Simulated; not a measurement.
# From PBE to G0W0: BiTeBr (2H monolayer (Janus)), part 2 of 2

Aim: the quasiparticle gap of BiTeBr (2H monolayer (Janus)), starting from PBE.

PBE, then G0W0 on it, plane waves, PAW. Known limits of the many-body steps: not at the basis limit; coarse mesh for a sheet; no spin-orbit coupling.

So far. Step 3 (Bands along the symmetry lines): The gap is indirect, with the least direct gap 0.39 eV higher.

## Step 4: The quasiparticle correction

G0W0 replaces the xc potential by the self-energy, built once from these orbitals. Only a window of levels is corrected, while the sums run over the empty bands that the input names.

This step: G0W0 on PBE, plane waves, PAW.

Contents of input.yaml:

```yaml
crystal:
  lattice:
    - [4.2283714997, 0.0, 0.0]
    - [-2.1141857498, 3.6618771354, 0.0]
    - [0.0, 0.0, 30.9]
  atoms:
    - { symbol: Bi, position: [0.3333333333, 0.6666666667, 0.5025204869] }
    - { symbol: Te, position: [0.6666666667, 0.3333333333, 0.5623106309] }
    - { symbol: Br, position: [0.6666666667, 0.3333333333, 0.4376893691] }
  periodic: [true, true, false]
kpoints:
  mp_grid: { grid: [6, 6, 1] }
hamiltonian:
  xc: pbe
scf:
  occupations: { method: fixed }
  convergence: { dr2_threshold: 1.0e-10 }
gw:
  n_empty_bands: 636
  ecut_chi: 70.0
  qp_bands: [v2, c2]
  qp_kpoints: band_edges
  screening: { model: contour_deformation }
```

Launch:

```sh
dft run input.yaml --threads 8 --pin off --max-ram 13824MiB --backend cpu --events-out ev --progress --plain --runs-dir out
```

Numbers of over 12 decimals in the logs are rounded to 6 here.

Log:

```text
[...]
Crystal: 3 atoms, lattice volume = 478.449 Å³
Basis set: ecut = 420 eV, 9301 PW (Γ)
Bands: 23, of which v1, the nominal top of the filled ones, is band 19 counted from 1 (18 counted from 0)
Symmetry: 6 space group operations
[...]
k-points: 7 of 36 (time reversal used)
[...]
SCF iter   1: F=—  HF=-22160.836568 eV  |F-HF|=—  |Δ(HF+E_count)|=         —  Δρ=1.26e-3  dr2=1.02e-1  ethr=1.77e-3  ⟨swp⟩=7.6  Hψ=800  notcnv=0  defer=11
[...]
SCF iter  11: F=-22160.831266 eV  HF=-22160.831266 eV  |F-HF|=6.55e-11  |Δ(HF+E_count)|=  3.64e-12  Δρ=5.16e-8  dr2=3.29e-11  ethr=1.00e-12  ⟨swp⟩=18.9  Hψ=1229  notcnv=0
SCF 1 converged in 11 iterations: F = -22160.831266 eV  dr2 = 3.29e-11
[...]
G₀W₀ screening: q 1/7
[... further progress lines ...]
SCF converged after 11 iterations
Free energy (F): -22160.831266 eV
[...]
Internal energy: -22160.831266 eV  (E = F + TS)
E sigma→0 (E₀):  -22160.831266 eV
Fermi energy:    -6.248026 eV
[...]
--- Band table (eV; the first three rows and the last of 7) ---
  k-point 0: bands = [... 15 lower, -7.3930, -6.9203, -6.2480, -6.2480, -4.0037, -3.7696, -3.7696, -1.1009]
  k-point 1: bands = [... 15 lower, -7.6351, -7.0850, -6.5112, -6.4436, -4.1674, -3.4179, -3.1018, -0.8061]
  k-point 2: bands = [... 15 lower, -8.0805, -7.2168, -6.8371, -6.8096, -4.2414, -3.0930, -3.0382, -0.3309]
  k-point 6: bands = [... 15 lower, -9.0842, -7.9282, -6.8786, -6.7134, -4.3892, -2.4792, -2.4638, 1.0648]
--- G₀W₀: contour deformation, 6 samples at zero and on the imaginary axis and 2 off it, 36 q-points, 636 empty bands' worth ---
  eigenvalues of the whole cell's RPA ε∞ on this k-mesh (on a slab, of 1 + 4πα/V) = 1.1839, 2.9565, 2.9565; static W/v taken at q = 0 is 0.535519
  gw.qp_kpoints: band_edges: 7 of 7 stored k-points solved, in 1 pass; an edge of the gap read off the rows below is read off those points alone
    ik  band        ε_KS         Σx   Σc(E_QP)       V_xc       Z   E_QP_lin       E_QP  E_QP is
     0    18     -6.2480   -16.0898     1.1664   -14.3971  0.7226    -6.7831    -6.7743  root
     0    19     -6.2480   -16.0898     1.1664   -14.3971  0.7226    -6.7831    -6.7743  root
     0    20     -4.0037    -9.5098    -2.9407   -12.9175  0.7542    -3.5307    -3.5367  root
     0    21     -3.7696    -9.8763    -3.0607   -13.4114  0.7356    -3.2880    -3.2952  root
     1    18     -6.5112   -16.4366     1.4530   -14.4326  0.7143    -7.0730    -7.0621  root
     1    19     -6.4436   -16.2265     1.2343   -14.4774  0.7181    -6.9675    -6.9583  root
     1    20     -4.1674    -9.3686    -2.8591   -12.6366  0.7455    -3.7538    -3.7585  root
     1    21     -3.4179   -10.1636    -3.1851   -13.8483  0.7257    -2.9090    -2.9184  root
     2    18     -6.8371   -16.9891     1.8524   -14.5536  0.7017    -7.4343    -7.4202  root
     2    19     -6.8096   -16.0522     1.6367   -13.8356  0.7049    -7.4034    -7.3895  root
     2    20     -4.2414    -9.2884    -2.7698   -12.4296  0.7447    -3.8663    -3.8700  root
     2    21     -3.0930   -10.1958    -3.3193   -14.0299  0.7153    -2.5661    -2.5782  root
     3    18     -6.9585   -17.1402     1.9778   -14.5691  0.6972    -7.5672    -7.5518  root
     3    19     -6.7709   -16.8766     1.9758   -14.2942  0.6976    -7.3937    -7.3775  root
     3    20     -4.2064    -8.6601    -2.9042   -11.9172  0.7456    -3.8501    -3.8535  root
     3    21     -3.4293    -8.9809    -3.0521   -12.4757  0.7407    -2.9802    -2.9866  root
     4    18     -6.9908   -17.2267     2.1749   -14.4375  0.6909    -7.6229    -7.6050  root
     4    19     -6.4245   -16.5427     1.3355   -14.6865  0.7159    -6.9546    -6.9451  root
     4    20     -3.7593    -9.3655    -3.0022   -12.7944  0.7383    -3.3267    -3.3326  root
     4    21     -3.6267    -9.6931    -3.0880   -13.2473  0.7303    -3.1531    -3.1606  root
     5    18     -6.9539   -17.0907     1.9651   -14.5400  0.6957    -7.5550    -7.5395  root
     5    19     -6.7267   -16.7216     1.8170   -14.3169  0.7020    -7.3288    -7.3144  root
     5    20     -4.0395    -9.2568    -2.8880   -12.5485  0.7352    -3.6308    -3.6358  root
     5    21     -3.1676    -9.5070    -3.2633   -13.2462  0.7275    -2.6822    -2.6918  root
     6    18     -6.8786   -16.8791     1.7638   -14.5525  0.7014    -7.4548    -7.4414  root
     6    19     -6.7134   -17.3522     2.1010   -14.6422  0.6958    -7.3388    -7.3224  root
     6    20     -4.3892    -9.0938    -2.7350   -12.2113  0.7390    -4.0026    -4.0067  root
     6    21     -2.4792    -9.9891    -3.4127   -13.9203  0.7096    -1.9475    -1.9607  root
```

Elapsed: 4.7 min, on 8 threads of Arm Neoverse V2, shared host; peak memory 11 GiB.

Numbers from this step:

```
bands summed                                 : 655
plane waves in the screening matrix          : 613
q-points in the mesh                         : 36
G0W0 gap on the mesh                         : 2.768 eV
k of the valence top                         : 0, 0, 0
k of the conduction bottom                   : 0.3333, 0.3333, 0
starting gap on the mesh                     : 1.859 eV
Z at the valence top                         : 0.7226
Z at the conduction bottom                   : 0.7390
least direct G0W0 gap on the computed points : 3.200 eV
```

The gap on the mesh goes from 1.86 eV to 2.77 eV, a correction of +0.91 eV. Between the two edge states, bare exchange in place of the xc potential would open the gap by 4.81 eV, and correlation takes back 3.90 eV.

Limits: finite bands, cutoff and mesh; coarse mesh for a sheet; no spin-orbit coupling. v1 is the top filled band, c1 the lowest empty one. Levels before and after the correction, in eV, zero at the valence-band top of each column:

|  | conduction bottom | valence top |
| --- | --- | --- |
| Kohn-Sham | 1.86 | 0.00 |
| G0W0 | 2.77 | 0.00 |

|  | level | occupation | energy (eV) |
| --- | --- | --- | --- |
| Kohn-Sham | Γ v2-v1 | 2 | 0.000 |
| Kohn-Sham | Γ c1 | 0 | 2.244 |
| Kohn-Sham | Γ c2 | 0 | 2.478 |
| Kohn-Sham | (0.333 0.333 0) v2 | 2 | -0.631 |
| Kohn-Sham | (0.333 0.333 0) v1 | 2 | -0.465 |
| Kohn-Sham | (0.333 0.333 0) c1 | 0 | 1.859 |
| Kohn-Sham | (0.333 0.333 0) c2 | 0 | 3.769 |
| G0W0 | Γ v2-v1 | 2 | 0.000 |
| G0W0 | Γ c1 | 0 | 3.238 |
| G0W0 | Γ c2 | 0 | 3.479 |
| G0W0 | (0.333 0.333 0) v2 | 2 | -0.667 |
| G0W0 | (0.333 0.333 0) v1 | 2 | -0.548 |
| G0W0 | (0.333 0.333 0) c1 | 0 | 2.768 |
| G0W0 | (0.333 0.333 0) c2 | 0 | 4.814 |

How the two edges are built up, in eV (the quasiparticle level is the starting level plus Σx plus Σc less Vxc):

| run | edge | start | Σx | Σc | Vxc | Z | QP |
| --- | --- | --- | --- | --- | --- | --- | --- |
| G0W0 | valence top | -6.25 | -16.09 | 1.17 | -14.40 | 0.72 | -6.77 |
| G0W0 | conduction bottom | -4.39 | -9.09 | -2.73 | -12.21 | 0.74 | -4.01 |

## Step 5: Spin-orbit coupling

Spin-orbit coupling can split or shift the edges; a non-collinear run measures by how much.

This step: DFT, PBE with spin-orbit coupling, plane waves, PAW.

input.yaml, the sections that differ from step 4:

```yaml
kpoints:
  mp_grid: { grid: [6, 6, 1] }
  band_path:
    path:
      - [0, 0, 0]
      - [0.5, 0, 0]
      - [0.3333333333333, 0.3333333333333, 0]
      - [0, 0, 0]
    npoints: 10
scf:
  occupations: { method: fixed }
  n_extra_bands: 10
magnetization:
  noncollinear: true
  spin_orbit: true
output:
  eigenvalues: true
  forces: true
  stress: true
# crystal, hamiltonian: as in step 4
# gw: removed
```

Log:

```text
[...]
non-collinear run that drives no moment, with spin-orbit: no starting moment large enough to seed its density (crystal.atoms[].spin), no starting occupations that ask for one, no magnetisation constraint and no magnetic field, so the semilocal B_xc is pinned to zero
Crystal: 3 atoms, lattice volume = 478.449 Å³
Basis set: ecut = 420 eV, 9301 PW (Γ), exchange–correlation on 60×60×432 points (8 copies of the dense FFT grid, shifted against one another)
Bands: 48, of which v1, the nominal top of the filled ones, is band 38 counted from 1 (37 counted from 0)
Symmetry: 6 space group operations + 6 with time reversal
[...]
k-points: 7 of 36 (time reversal used)
Projection manifold: j_resolved (fully-relativistic pseudo-atomic orbitals)
[...]
SCF iter   1: F=—  HF=-22206.034991 eV  |F-HF|=—  |Δ(HF+E_count)|=         —  Δρ=1.04e-2  dr2=1.94e0  dr2_m=0.00e0 (ungated)  ethr=3.10e-3  |M|=0.00e0 ∫|m|=0.00e0 μB  |m|>n=0.0e0 m-floor=0.0e0 τ_xc=0.0e0  β_m=0.30  ⟨swp⟩=7.7  Hψ=1454  notcnv=0  defer=38
[...]
spin=Noncollinear: Resta preconditioning applied to the charge; magnetization (m_x, m_y, m_z) channels mix plain (no charge-response kernel on spin).
SCF iter   2: F=—  HF=-22205.660928 eV  |F-HF|=—  |Δ(HF+E_count)|=   3.74e-1  Δρ=5.93e-3  dr2=6.47e-1  dr2_m=0.00e0 (ungated)  ethr=3.10e-3  |M|=0.00e0 ∫|m|=0.00e0 μB  |m|>n=0.0e0 m-floor=0.0e0 τ_xc=0.0e0  β_m=0.31  ⟨swp⟩=3.7  Hψ=574  notcnv=0  defer=42
[...]
SCF iter  10: F=-22205.591886 eV  HF=-22205.591886 eV  |F-HF|=4.00e-11  |Δ(HF+E_count)|=   3.77e-8  Δρ=1.96e-6  dr2=1.54e-8  dr2_m=0.00e0 (ungated)  ethr=2.63e-10  |M|=0.00e0 ∫|m|=0.00e0 μB  |m|>n=0.0e0 m-floor=0.0e0 τ_xc=0.0e0  ⟨swp⟩=35.0  Hψ=3277  notcnv=0
SCF 1 converged in 10 iterations: F = -22205.591886 eV  dr2 = 1.54e-8
[...]
SCF converged after 10 iterations
Magnetization: |M| = 0.0000 μB,  M = (+0.0000, +0.0000, +0.0000) μB
Absolute magnetization: 0.0000 μB (∫|m|)
  site 0: m = (+0.0000, +0.0000, +0.0000) μB, |m| = 0.0000 μB  (R = 1.26 Å)
  site 1: m = (+0.0000, +0.0000, +0.0000) μB, |m| = 0.0000 μB  (R = 1.26 Å)
  site 2: m = (+0.0000, +0.0000, +0.0000) μB, |m| = 0.0000 μB  (R = 1.30 Å)
Free energy (F): -22205.591886 eV
[...]
Internal energy: -22205.591886 eV  (E = F + TS)
E sigma→0 (E₀):  -22205.591886 eV
Fermi energy:    -5.907082 eV
[...]
--- Forces (eV/Å), atoms counted from 1 ---
  atom   1  Bi     0.00000000     0.00000000    -0.09683042
  atom   2  Te    -0.00000000     0.00000000     0.12880186
  atom   3  Br    -0.00000000     0.00000000    -0.03193139
  max |Σ_I F_I| component: 4.00e-5 eV/Å
--- 2D stress c σ (N/m, compression-positive) ---
        0.255765       0.000000       0.000000
       -0.000000       0.255765       0.000000
        0.000000       0.000000       0.000000
  P = ½ c Tr σ = 0.2558 N/m
--- Band table (eV; the first three rows and the last of 7) ---
  k-point 0: bands = [... 34 lower, -6.3649, -6.3649, -5.9071, -5.9071, -5.0942, -5.0942, -3.3834, -3.3834, ... 6 higher]
  k-point 1: bands = [... 34 lower, -6.7014, -6.5847, -6.2653, -6.2541, -4.7529, -4.5569, -3.4071, -3.1703, ... 6 higher]
  k-point 2: bands = [... 34 lower, -6.9704, -6.8737, -6.6805, -6.6068, -4.6389, -4.2622, -3.5218, -3.1740, ... 6 higher]
  k-point 6: bands = [... 34 lower, -7.1884, -6.6846, -6.6637, -6.6087, -4.7251, -4.1489, -3.4558, -2.2801, ... 6 higher]
  ° read free of the cell's end (the report's vacuum.weakly_bound_levels)
```

Run time: 20 s. Hardware: 8 threads; peak memory 2.6 GiB; 2.5 min of CPU time.

This step gave:

```
filled bands                    : 38
gap                             : 0.8129 eV
valence top at                  : Γ
conduction bottom at            : Γ
least direct gap                : 0.8129 eV
cell height                     : 30.90 Å
thickness between outer atoms   : 3.851 Å
ionisation potential (top face) : 5.240 eV
electron affinity (top face)    : 4.427 eV
```

The gap stands −1.05 eV against PBE, and the conduction bottom moves to Γ.

With spin-orbit coupling the PBE gap goes from 1.859 eV to 0.813 eV, a change of −1.046 eV, read at the same corners and edge points and on the mesh. Added to the G0W0 gap, 2.768 eV, it gives 1.722 eV.

## Step 6: Summary of results

```json
{
  "PBE gap": "1.86 eV, indirect",
  "G0W0 gap on the mesh": "2.77 eV, from k = Γ to k = (0.333, 0.333, 0.000)",
  "with the spin-orbit change": "1.72 eV",
  "GW settings": "6×6×1 mesh, 636 empty bands, screening to 70 eV",
  "known limits": "not at the basis limit; coarse mesh for a sheet"
}
```

What this shows: G0W0 changes the gap by +0.91 eV, from 1.86 eV to 2.77 eV on the mesh: the valence edge shifts by −0.53 eV and the conduction edge by +0.38 eV on the run's own scale; in a sheet such absolute shifts are far from their band limit. Z is 0.72 and 0.74 at the edges, as usual for well-defined quasiparticles. The GW step took 4.7 min, about 86 times the 3.3 s of the PBE step. The run is at finite bands, cutoff and mesh; with a second rung (655 bands and 70 eV gave 2.77 eV, 1187 bands and 105 eV 2.80 eV), a line in one over the bands estimates the limit at 2.84 eV on this mesh. A spin-orbit term this large, taken from DFT and added afterwards, is rough: it also changes the screening and the orbitals that GW builds on. The coupling also moves a band edge to another k point, so its change of the gap does not carry over to G0W0 exactly. The mesh in the plane is coarse for a sheet; gap and any exciton binding can still move on denser ones.

[Paths, hosts, dates, memory and timing lines, banners, echoed tables and standing remarks are left out of the program output.]

[Logs are printed without paths, hosts, clocks, repeated set-up lines and the standing remarks that a program may print on its own settings, such as how far it seeks lower states.]

[Runs of the session that timed out or met a known fault of the program may be left out.]

[Cells called generated may have been cut or substituted from an entry of the Crystallography Open Database or the Materials Project.]

[Hosts, paths, dates, database ids (printed as entryN), source tags and the programs' standing remarks are cut or masked in the printed files.]
